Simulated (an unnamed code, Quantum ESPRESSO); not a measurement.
# 1T-SrI2, 1 layer in an electric field, part 4 of 6

Aim: how 1T-SrI2, 1 layer screens a field along its normal, and what the field does to its bands.

Quantum ESPRESSO 7.5; plane-wave DFT, PBE, GBRV ultrasoft pseudopotentials; geometry and cross-check by the unnamed code with PAW datasets.

So far. Step 6 (SCF with pw.x: field 0.1 V/Å): The dipole goes from 0.0000 to 0.0552 e Å, 0.5519 e Å per V/Å. Step 7 (Electrostatic potential): The slope in the vacuum is 0.100 eV/Å for an applied 0.10 V/Å, as it should be.

### Step 8. Self-consistent run: field 0.2 V/Å

File f2.in:

```
&control
  prefix = 'f2'
  outdir = './out'
  pseudo_dir = './pseudo'
  calculation = 'scf'
  tprnfor = .true.
  tefield = .true.
  dipfield = .true.
/
&system
  ibrav = 0
  nat = 3
  ntyp = 2
  ecutwfc = 40
  ecutrho = 200
  occupations = 'smearing'
  smearing = 'fd'
  degauss = 0.004
  edir = 3
  emaxpos = 0.97
  eopreg = 0.04
  eamp = 0.00388938
/
&electrons
  conv_thr = 1e-09
  mixing_beta = 0.4
  electron_maxstep = 120
  mixing_mode = 'plain'
  startingpot = 'file'
/
ATOMIC_SPECIES
  I   126.9045  i_pbe_v1.uspp.F.UPF
  Sr  87.6200  sr_pbe_v1.uspp.F.UPF
CELL_PARAMETERS angstrom
  4.83498681517609 -0.00000000000000 0.00000000000000
  -2.41749340758804 4.18722140890531 -0.00000000000000
  0.00000000000000 0.00000000000000 20.91236221170000
ATOMIC_POSITIONS crystal
  I   0.666666666667 0.333333333333 0.414486425974
  Sr  0.000000000000 0.000000000000 0.500000029261
  I   0.333333333333 0.666666666667 0.585513544764
K_POINTS automatic
  6 6 1 0 0 0
```

The run is started by

```sh
$ cp -r out/f0.save out/f2.save
$ OMP_NUM_THREADS=1 mpirun -n 4 pw.x -nk 2 -in f2.in > f2.out
```

Output:

```text
[banner, memory and clock lines left out]
Program PWSCF v.7.5 starts
[...]
number of electrons       =        24.00
     number of Kohn-Sham states=           16
     kinetic-energy cutoff     =      40.0000  Ry
     charge density cutoff     =     200.0000  Ry
[...]
number of k points=    20  Fermi-Dirac smearing, width (Ry)=  0.0040
[...]
Dense  grid:   136635 G-vectors     FFT dimensions: (  45,  45, 180)
[...]
The initial density is read from file :
[...]
negative rho (up, down):  6.561E-02 0.000E+00
[...]
Starting wfcs are   21 randomized atomic wfcs
[...]
negative rho (up, down):  6.561E-02 0.000E+00
[...]
estimated scf accuracy    <       0.00934747 Ry
[...]
negative rho (up, down):  6.561E-02 0.000E+00
[...]
estimated scf accuracy    <       0.00321533 Ry
[...]
negative rho (up, down):  6.562E-02 0.000E+00
[...]
estimated scf accuracy    <       0.00002588 Ry
[...]
negative rho (up, down):  6.562E-02 0.000E+00
[...]
estimated scf accuracy    <       0.00003435 Ry
[...]
negative rho (up, down):  6.561E-02 0.000E+00
[...]
estimated scf accuracy    <       0.00000520 Ry
[...]
negative rho (up, down):  6.561E-02 0.000E+00
[...]
estimated scf accuracy    <       0.00000010 Ry
[...]
negative rho (up, down):  6.561E-02 0.000E+00
[...]
estimated scf accuracy    <       0.00000001 Ry
[...]
negative rho (up, down):  6.561E-02 0.000E+00
[...]
Computed dipole along edir(3) :
        Dipole                0.2087 Ry au,          0.5304 Debye
        Dipole field          0.0009 Ry au,
        E field amplitude [Ha a.u.]:  3.8894E-03
        Potential amp.        0.2255 Ry
        Total length         37.9379 bohr
[...]
the Fermi energy is    -1.7489 ev
!    total energy              =    -201.82915365 Ry
     estimated scf accuracy    <          8.9E-10 Ry
     smearing contrib. (-TS)   =       0.00000000 Ry
     internal energy E=F+TS    =    -201.82915365 Ry
[...]
one-electron contribution =    -396.84721490 Ry
     hartree contribution      =     200.31331367 Ry
     xc contribution           =    -115.11296119 Ry
     ewald contribution        =     109.81914042 Ry
     electric field correction =      -0.00143164 Ry
     convergence has been achieved in   8 iterations
     negative rho (up, down):  6.561E-02 0.000E+00
[...]
Total force =     0.004872     Total SCF correction =     0.000066
[...]
```

This step gave:

| Item | Value |
| --- | --- |
| free energy | -2746.0255 eV |
| Fermi energy | -1.749 eV |
| dipole along the normal | 0.1104 e·Å |
| valence top, on the run's zero | -3.940 eV |
| conduction bottom, on the run's zero | 0.3986 eV |
| gap by band count | 4.339 eV |

The dipole goes from 0.0000 to 0.1104 e Å, 0.5521 e Å per V/Å.

### Step 9. Electrostatic potential

File f2.pot.in:

```
&inputpp
  prefix = 'f2'
  outdir = './out'
  filplot = 'f2.pot.dat'
  plot_num = 11
/
```

The run is started by

```sh
$ OMP_NUM_THREADS=1 mpirun -n 4 pp.x -in f2.pot.in > f2.pot.out
```

Numbers from this step:

```
slope of the potential above                                          : 0.2000 eV/Å
upper vacuum line continued to the top atoms, over the valence top    : 6.761 eV
slope of the potential below                                          : 0.2000 eV/Å
lower vacuum line continued to the bottom atoms, over the valence top : 7.032 eV
```

The slope in the vacuum is 0.200 eV/Å for an applied 0.20 V/Å, as it should be.

### Step 10. Bands along a path: field 0.2 V/Å

File f2.bands.in:

```
&control
  prefix = 'f2.bands'
  outdir = './out'
  pseudo_dir = './pseudo'
  calculation = 'bands'
  tefield = .true.
  dipfield = .true.
/
&system
  ibrav = 0
  nat = 3
  ntyp = 2
  ecutwfc = 40
  ecutrho = 200
  occupations = 'smearing'
  smearing = 'fd'
  degauss = 0.004
  edir = 3
  emaxpos = 0.97
  eopreg = 0.04
  eamp = 0.00388938
  nbnd = 18
/
&electrons
  conv_thr = 1e-07
  mixing_beta = 0.4
  electron_maxstep = 120
  mixing_mode = 'local-TF'
/
ATOMIC_SPECIES
  I   126.9045  i_pbe_v1.uspp.F.UPF
  Sr  87.6200  sr_pbe_v1.uspp.F.UPF
CELL_PARAMETERS angstrom
  4.83498681517609 -0.00000000000000 0.00000000000000
  -2.41749340758804 4.18722140890531 -0.00000000000000
  0.00000000000000 0.00000000000000 20.91236221170000
ATOMIC_POSITIONS crystal
  I   0.666666666667 0.333333333333 0.414486425974
  Sr  0.000000000000 0.000000000000 0.500000029261
  I   0.333333333333 0.666666666667 0.585513544764
K_POINTS crystal_b
4
  0.0000000000 0.0000000000 0.0000000000 14
  0.5000000000 0.0000000000 0.0000000000 14
  0.3333333333 0.3333333333 0.0000000000 14
  0.0000000000 0.0000000000 0.0000000000 1
```

The run is started by

```sh
$ cp -r out/f2.save out/f2.bands.save
$ cp out/f2.xml out/f2.bands.xml
$ OMP_NUM_THREADS=1 mpirun -n 4 pw.x -nk 4 -in f2.bands.in > f2.bands.out
```

Output:

```text
[banner, memory and clock lines left out]
Program PWSCF v.7.5 starts
[citation notice left out]

[...]
bravais-lattice index     =            0
     lattice parameter (alat)  =       9.1368  a.u.
     unit-cell volume          =    2857.0702 (a.u.)^3
     number of atoms/cell      =            3
     number of atomic types    =            2
     number of electrons       =        24.00
     number of Kohn-Sham states=           18
     kinetic-energy cutoff     =      40.0000  Ry
     charge density cutoff     =     200.0000  Ry
     Exchange-correlation= SLA  PW   PBE  PBE
                           (   1   4   3   4   0   0   0)

[...]
PseudoPot. # 1 for I  read from file:
     ./pseudo/i_pbe_v1.uspp.F.UPF
     Pseudo is Ultrasoft + core correction, Zval =  7.0
     Generated by new atomic code, or converted to UPF format
     Using radial grid of  893 points,  6 beta functions with:
                l(1) =   0
                l(2) =   0
                l(3) =   1
                l(4) =   1
                l(5) =   2
                l(6) =   2
     Q(r) pseudized with  8 coefficients,  rinner =    1.500   1.500   1.500
                                                       1.500   1.500

     PseudoPot. # 2 for Sr read from file:
     ./pseudo/sr_pbe_v1.uspp.F.UPF
     Pseudo is Ultrasoft + core correction, Zval = 10.0
     Generated by new atomic code, or converted to UPF format
     Using radial grid of  883 points,  6 beta functions with:
                l(1) =   0
                l(2) =   0
                l(3) =   1
                l(4) =   1
                l(5) =   2
                l(6) =   2
     Q(r) pseudized with  6 coefficients,  rinner =    1.400   1.400   1.400
                                                       1.400   1.400

     atomic species   valence    mass     pseudopotential
     I                 7.00   126.90450     I ( 1.00)
     Sr               10.00    87.62000     Sr( 1.00)

     No symmetry found

[...]
number of k points=    43  Fermi-Dirac smearing, width (Ry)=  0.0040
[...]
Dense  grid:   136635 G-vectors     FFT dimensions: (  45,  45, 180)

     Smooth grid:    97731 G-vectors     FFT dimensions: (  40,  40, 160)

     Check: negative core charge=   -0.000002

     The potential is recalculated from file :
     ./out/f2.bands.save/charge-density

     negative rho (up, down):  6.561E-02 0.000E+00

     Adding external electric field

     Computed dipole along edir(3) :
        Dipole                0.2087 Ry au,          0.5304 Debye
        Dipole field          0.0009 Ry au,

        E field amplitude [Ha a.u.]:  3.8894E-03
        Potential amp.        0.2255 Ry
        Total length         37.9379 bohr

     Starting wfcs are   21 randomized atomic wfcs

     Band Structure Calculation
     Davidson diagonalization with overlap

     ethr =  4.17E-10,  avg # of iterations = 52.5

     End of band structure calculation

          k = 0.0000 0.0000 0.0000 ( 12133 PWs)   bands (ev):

   -37.7336 -19.7885 -19.7147 -19.7147 -14.6579 -14.3354  -5.3579  -4.5889
    -4.5889  -4.0490  -3.9402  -3.9402   0.5626   1.2126   1.2126   1.4890
     1.7118   1.8458

          k = 0.0357 0.0206 0.0000 ( 12150 PWs)   bands (ev):

   -37.7336 -19.7881 -19.7158 -19.7148 -14.6549 -14.3358  -5.3532  -4.6052
    -4.5884  -4.0395  -3.9619  -3.9459   0.5944   1.1932   1.2272   1.4942
     1.7194   1.8546

[...]
```

Read from the output:

* conduction bottom, on the run's zero: 0.3985 eV

Band numbers count within the set of bands kept for display. Electronic bands along the path, in eV, zero at the highest filled level of the SCF mesh; v1 is the highest filled band, c1 the lowest empty one:

```tsv
point	v4	v3	v2	v1	c1	c2	c3	c4
Γ	-0.65	-0.11	0.00	0.00	4.50	5.15	5.15	5.43
halfway	-0.63	-0.59	-0.21	-0.04	4.63	5.57	5.75	5.75
M	-0.60	-0.48	-0.41	-0.35	4.34	5.91	6.11	6.47
halfway	-0.78	-0.56	-0.47	-0.35	4.74	5.88	5.91	6.64
K	-1.05	-0.57	-0.50	-0.37	5.41	5.60	5.61	6.78
halfway	-0.69	-0.63	-0.32	-0.06	4.96	5.18	5.74	6.05
Γ	-0.65	-0.11	0.00	0.00	4.50	5.15	5.15	5.43
```

Upper empty bands that drop with the field can be states of the vacuum, held by the sawtooth; they depend on the cell's width.

Along this path the valence top lies at Γ and the conduction bottom at M.

### Step 11. Self-consistent run: field 0.4 V/Å

f3.in, as its differences from the input of step 8:

```diff
@@ -1,3 +1,3 @@
 &control
-  prefix = 'f2'
+  prefix = 'f3'
   outdir = './out'
@@ -21,3 +21,3 @@
   eopreg = 0.04
-  eamp = 0.00388938
+  eamp = 0.00777876
 /
```

The run is started by

```sh
$ cp -r out/f0.save out/f3.save
$ OMP_NUM_THREADS=1 mpirun -n 4 pw.x -nk 2 -in f3.in > f3.out
```

Output:

```text
[banner, memory and clock lines left out]
Program PWSCF v.7.5 starts
[...]
number of electrons       =        24.00
     number of Kohn-Sham states=           16
     kinetic-energy cutoff     =      40.0000  Ry
     charge density cutoff     =     200.0000  Ry
[...]
number of k points=    20  Fermi-Dirac smearing, width (Ry)=  0.0040
[...]
Dense  grid:   136635 G-vectors     FFT dimensions: (  45,  45, 180)
[...]
The initial density is read from file :
[...]
negative rho (up, down):  6.561E-02 0.000E+00
[...]
Starting wfcs are   21 randomized atomic wfcs
[...]
negative rho (up, down):  6.560E-02 0.000E+00
[...]
estimated scf accuracy    <       0.03814333 Ry
[...]
negative rho (up, down):  6.560E-02 0.000E+00
[...]
estimated scf accuracy    <       0.01316279 Ry
[...]
negative rho (up, down):  6.560E-02 0.000E+00
[...]
estimated scf accuracy    <       0.00015031 Ry
[...]
negative rho (up, down):  6.561E-02 0.000E+00
[...]
estimated scf accuracy    <       0.00012015 Ry
[...]
negative rho (up, down):  6.561E-02 0.000E+00
[...]
estimated scf accuracy    <       0.00002087 Ry
[...]
negative rho (up, down):  6.561E-02 0.000E+00
[...]
estimated scf accuracy    <       0.00000089 Ry
[...]
negative rho (up, down):  6.561E-02 0.000E+00
[...]
estimated scf accuracy    <       0.00000018 Ry
[...]
negative rho (up, down):  6.561E-02 0.000E+00
[...]
estimated scf accuracy    <          4.0E-09 Ry
[...]
negative rho (up, down):  6.561E-02 0.000E+00
[...]
Computed dipole along edir(3) :
        Dipole                0.4175 Ry au,          1.0612 Debye
        Dipole field          0.0018 Ry au,
        E field amplitude [Ha a.u.]:  7.7788E-03
        Potential amp.        0.4509 Ry
        Total length         37.9379 bohr
[...]
the Fermi energy is    -1.8758 ev
!    total energy              =    -201.83158841 Ry
     estimated scf accuracy    <          3.3E-10 Ry
     smearing contrib. (-TS)   =       0.00000000 Ry
     internal energy E=F+TS    =    -201.83158841 Ry
[...]
one-electron contribution =    -396.83751193 Ry
     hartree contribution      =     200.30468822 Ry
     xc contribution           =    -115.11217648 Ry
     ewald contribution        =     109.81914042 Ry
     electric field correction =      -0.00572865 Ry
     convergence has been achieved in   9 iterations
     negative rho (up, down):  6.561E-02 0.000E+00
[...]
Total force =     0.009747     Total SCF correction =     0.000031
[...]
```

This step gave:

* free energy: -2746.0587 eV
* Fermi energy: -1.876 eV
* dipole along the normal: 0.2209 e·Å
* valence top, on the run's zero: -3.889 eV
* conduction bottom, on the run's zero: 0.4207 eV
* gap by band count: 4.310 eV

The dipole goes from 0.0000 to 0.2209 e Å, 0.5523 e Å per V/Å.

### Step 12. Electrostatic potential

File f3.pot.in:

```
&inputpp
  prefix = 'f3'
  outdir = './out'
  filplot = 'f3.pot.dat'
  plot_num = 11
/
```

The run is started by

```sh
$ OMP_NUM_THREADS=1 mpirun -n 4 pp.x -in f3.pot.in > f3.pot.out
```

This step gave:

| Quantity | Value |
| --- | --- |
| slope of the potential above | 0.4000 eV/Å |
| upper vacuum line continued to the top atoms, over the valence top | 6.608 eV |
| slope of the potential below | 0.4000 eV/Å |
| lower vacuum line continued to the bottom atoms, over the valence top | 7.152 eV |

The slope in the vacuum is 0.400 eV/Å for an applied 0.40 V/Å, as it should be.

Each curve counts from the valence top of its own run.

The potential energy (potential at 0 V/Å) oscillates, so the rows of the table below give means over windows of 1 Å about each position, cut where the curve ends. Its maxima inside the range that stand out by 2 % of the span (Å: eV): 9.6: -0.0498, 11.3: -0.0498. Its minima: 8.7: -6.22, 10.5: -8.35, 12.2: -6.22.

The runs together. Potential energy against z; means over each step:

```tsv
z (Å)	potential at 0 V/Å (eV)	potential at 0.1 V/Å (eV)	potential at 0.2 V/Å (eV)	potential at 0.4 V/Å (eV)
0	6.90	6.22	5.52	4.14
1	6.90	6.20	5.50	4.08
2	6.90	6.30	5.70	4.49
3	6.90	6.40	5.90	4.88
4	6.90	6.50	6.10	5.28
5	6.90	6.60	6.30	5.68
6	6.88	6.68	6.47	6.06
7	6.48	6.36	6.25	6.01
8	0.686	0.628	0.566	0.431
9	-4.09	-4.13	-4.17	-4.27
10	-3.90	-3.91	-3.93	-3.98
11	-3.23	-3.21	-3.20	-3.19
12	-4.48	-4.44	-4.41	-4.36
13	1.61	1.67	1.72	1.82
14	6.58	6.69	6.80	7.02
15	6.89	7.09	7.30	7.70
16	6.90	7.21	7.51	8.11
17	6.90	7.31	7.71	8.51
18	6.90	7.41	7.91	8.91
19	6.90	7.51	8.11	9.31
20	6.90	7.56	8.21	9.51
```

### Step 13. Band structure: field 0.4 V/Å

f3.bands.in, as its differences from the input of step 10:

```diff
@@ -1,3 +1,3 @@
 &control
-  prefix = 'f2.bands'
+  prefix = 'f3.bands'
   outdir = './out'
@@ -20,3 +20,3 @@
   eopreg = 0.04
-  eamp = 0.00388938
+  eamp = 0.00777876
   nbnd = 18
```

The run is started by

```sh
$ cp -r out/f3.save out/f3.bands.save
$ cp out/f3.xml out/f3.bands.xml
$ OMP_NUM_THREADS=1 mpirun -n 4 pw.x -nk 4 -in f3.bands.in > f3.bands.out
```

Output:

```text
[banner, memory and clock lines left out]
Program PWSCF v.7.5 starts
[citation notice left out]

[...]
bravais-lattice index     =            0
     lattice parameter (alat)  =       9.1368  a.u.
     unit-cell volume          =    2857.0702 (a.u.)^3
     number of atoms/cell      =            3
     number of atomic types    =            2
     number of electrons       =        24.00
     number of Kohn-Sham states=           18
     kinetic-energy cutoff     =      40.0000  Ry
     charge density cutoff     =     200.0000  Ry
     Exchange-correlation= SLA  PW   PBE  PBE
                           (   1   4   3   4   0   0   0)

[...]
PseudoPot. # 1 for I  read from file:
     ./pseudo/i_pbe_v1.uspp.F.UPF
     Pseudo is Ultrasoft + core correction, Zval =  7.0
     Generated by new atomic code, or converted to UPF format
     Using radial grid of  893 points,  6 beta functions with:
                l(1) =   0
                l(2) =   0
                l(3) =   1
                l(4) =   1
                l(5) =   2
                l(6) =   2
     Q(r) pseudized with  8 coefficients,  rinner =    1.500   1.500   1.500
                                                       1.500   1.500

     PseudoPot. # 2 for Sr read from file:
     ./pseudo/sr_pbe_v1.uspp.F.UPF
     Pseudo is Ultrasoft + core correction, Zval = 10.0
     Generated by new atomic code, or converted to UPF format
     Using radial grid of  883 points,  6 beta functions with:
                l(1) =   0
                l(2) =   0
                l(3) =   1
                l(4) =   1
                l(5) =   2
                l(6) =   2
     Q(r) pseudized with  6 coefficients,  rinner =    1.400   1.400   1.400
                                                       1.400   1.400

     atomic species   valence    mass     pseudopotential
     I                 7.00   126.90450     I ( 1.00)
     Sr               10.00    87.62000     Sr( 1.00)

     No symmetry found

[...]
number of k points=    43  Fermi-Dirac smearing, width (Ry)=  0.0040
[...]
Dense  grid:   136635 G-vectors     FFT dimensions: (  45,  45, 180)

     Smooth grid:    97731 G-vectors     FFT dimensions: (  40,  40, 160)

     Check: negative core charge=   -0.000002

     The potential is recalculated from file :
     ./out/f3.bands.save/charge-density

     negative rho (up, down):  6.561E-02 0.000E+00

     Adding external electric field

     Computed dipole along edir(3) :
        Dipole                0.4175 Ry au,          1.0612 Debye
        Dipole field          0.0018 Ry au,

        E field amplitude [Ha a.u.]:  7.7788E-03
        Potential amp.        0.4509 Ry
        Total length         37.9379 bohr

     Starting wfcs are   21 randomized atomic wfcs

     Band Structure Calculation
     Davidson diagonalization with overlap

     ethr =  4.17E-10,  avg # of iterations = 61.7

     End of band structure calculation

          k = 0.0000 0.0000 0.0000 ( 12133 PWs)   bands (ev):

   -37.7060 -19.7612 -19.6871 -19.6871 -14.6827 -14.2599  -5.3494  -4.5891
    -4.5891  -4.0086  -3.8889  -3.8889   0.4836   0.7760   1.2377   1.2377
     1.6018   1.7653

          k = 0.0357 0.0206 0.0000 ( 12150 PWs)   bands (ev):

   -37.7060 -19.7608 -19.6882 -19.6873 -14.6802 -14.2598  -5.3448  -4.6052
    -4.5888  -4.0001  -3.9095  -3.8943   0.5084   0.7929   1.2188   1.2524
     1.6036   1.7753

[...]
```

Numbers from this step:

| Quantity | Value |
| --- | --- |
| conduction bottom, on the run's zero | 0.4206 eV |
| gap by band count | 4.309 eV |

Band numbers count within the set of bands kept for display. Electronic bands along the path, in eV, zero at the highest filled level of the SCF mesh; v1 is the highest filled band, c1 the lowest empty one:

```tsv
point	v4	v3	v2	v1	c1	c2	c3	c4
Γ	-0.70	-0.12	0.00	0.00	4.37	4.66	5.13	5.13
halfway	-0.69	-0.58	-0.20	-0.05	4.59	5.06	5.59	5.72
M	-0.70	-0.55	-0.37	-0.31	4.31	5.86	6.04	6.45
halfway	-0.87	-0.53	-0.52	-0.31	4.71	5.84	5.88	6.53
K	-1.04	-0.57	-0.56	-0.33	5.37	5.57	5.58	6.67
halfway	-0.76	-0.62	-0.30	-0.07	4.92	5.15	5.24	5.75
Γ	-0.70	-0.12	0.00	0.00	4.37	4.66	5.13	5.13
```

Upper empty bands that drop with the field can be states of the vacuum, held by the sawtooth; they depend on the cell's width.

Along this path the valence top lies at Γ and the conduction bottom at M.

[end of part 4 of 6]

[Logs are printed without paths, hosts, clocks, repeated set-up lines and the standing remarks that a program may print on its own settings, such as how far it seeks lower states.]

[Hosts, paths, dates, database ids (printed as entryN), source tags and the programs' standing remarks are cut or masked in the printed files.]

[Maps of the electrostatic potential energy from the unnamed code leave out the sawtooth potential of an applied field or a dipole correction, so their vacuum need not be flat; planar profiles and work functions include it.]
